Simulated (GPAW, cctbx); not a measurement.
## BN under hydrostatic strain (HSE06): the 111 structure factor

Question: how do the X-ray and electron structure factors of 111 follow the lattice constant, and does the bonding part keep its size?

BN (F-43m, 8 atoms in the cube) is run at 7 fixed lattice constants; settings at the smallest: HSE06, 500 eV, 7×7×7 k-points, Fermi–Dirac width 0.02 eV. All densities: GPAW, HSE06, all-electron density rebuilt from PAW with PBE cores, static atoms, no spin–orbit coupling; “free” means superposed spherical PBE atoms. The hybrid runs use crystal symmetry and one coarse mesh, with no separate check of either. F and V are absolute values.

| a (Å) | d (Å) | F free (e) | F crystal (e) | ΔF (e) | V free (V) | V crystal (V) | Δρ at the bond midpoint (e/Å³) |
| --- | --- | --- | --- | --- | --- | --- | --- |
| 3.4848 | 2.0120 | 17.85 | 19.43 | +1.58 | 7.315 | 6.641 | +0.42 |
| 3.5393 | 2.0434 | 18.09 | 19.61 | +1.52 | 7.103 | 6.467 | +0.40 |
| 3.5864 | 2.0706 | 18.29 | 19.76 | +1.47 | 6.927 | 6.322 | +0.38 |
| 3.6772 | 2.1230 | 18.67 | 20.05 | +1.38 | 6.602 | 6.055 | +0.36 |
| 3.7244 | 2.1503 | 18.86 | 20.19 | +1.33 | 6.440 | 5.922 | +0.34 |
| 3.7752 | 2.1796 | 19.07 | 20.35 | +1.28 | 6.272 | 5.783 | +0.33 |

**Problem.** Fit |V(111)| of the crystal against a and predict it at a = 3.6300 Å.

Take x = a − 3.6. Least squares by hand for |V| = A + B·x, n = 6: Σx = 0.18730, Σy = 37.1900, Σx² = 0.069271, Σxy = 0.9738. B = (nΣxy − ΣxΣy)/(nΣx² − (Σx)²) = -2.9515, A = (Σy − BΣx)/n = 6.2905. Residuals: +0.011, -0.003, -0.009, -0.008, -0.001, +0.010 V.

At x = 0.0300 the line gives 6.202 V.

A parabola through the same points has an x² coefficient of +0.9580 (r.m.s. residual 0.000, against 0.008 for the line) and gives 6.192 V.

The withheld run gives 6.192 V: the line misses by +0.010 and the parabola by 0.000 V, on a range of 0.858 V across the series. Its full row: a (Å) 3.6300, d (Å) 2.0958, F free (e) 18.47, F crystal (e) 19.90, ΔF (e) +1.43, V free (V) 6.768, V crystal (V) 6.192, Δρ at the bond midpoint (e/Å³) +0.37.

|V| falls by 0.107 V, or 1.7 %, for each per cent of expansion. The bonding part ΔF goes from +1.58 e at the smallest cell to +1.28 e at the largest, so it shrinks as the cell expands. In V it is worth -9.2 to -7.8 %.

Wall times in the study that this comes from, which may hold more runs than are used here (BN), on shared hosts:

| program | run | level | atoms | k-mesh | cutoff | hardware | runs | wall time |
| --- | --- | --- | --- | --- | --- | --- | --- | --- |
| GPAW | SCF and density | HSE06 | 2 | 7×7×7 | 500 eV | 4 MPI ranks of Arm Neoverse N1 | 5 | 16 to 26 min each |
| cctbx | structure factors | – | – | – | – | 1 thread of Arm Neoverse N1 | 5 | 0.37 to 0.95 s each |
| GPAW | SCF and density | HSE06 | 2 | 7×7×7 | 500 eV | 4 MPI ranks of Intel Xeon Platinum 8581C at 2.30GHz (Emerald Rapids) | 1 | 5.9 min |
| cctbx | structure factors | – | – | – | – | 1 thread of Intel Xeon Platinum 8581C at 2.30GHz (Emerald Rapids) | 1 | 0.18 s |
| GPAW | SCF and density | HSE06 | 2 | 7×7×7 | 500 eV | 4 MPI ranks of AMD EPYC 7B13 (Zen 3) | 1 | 12 min |
| cctbx | structure factors | – | – | – | – | 1 thread of AMD EPYC 7B13 (Zen 3) | 1 | 0.41 s |

Each time is that of one step. Some steps read the files of earlier runs, which need not all be listed here.
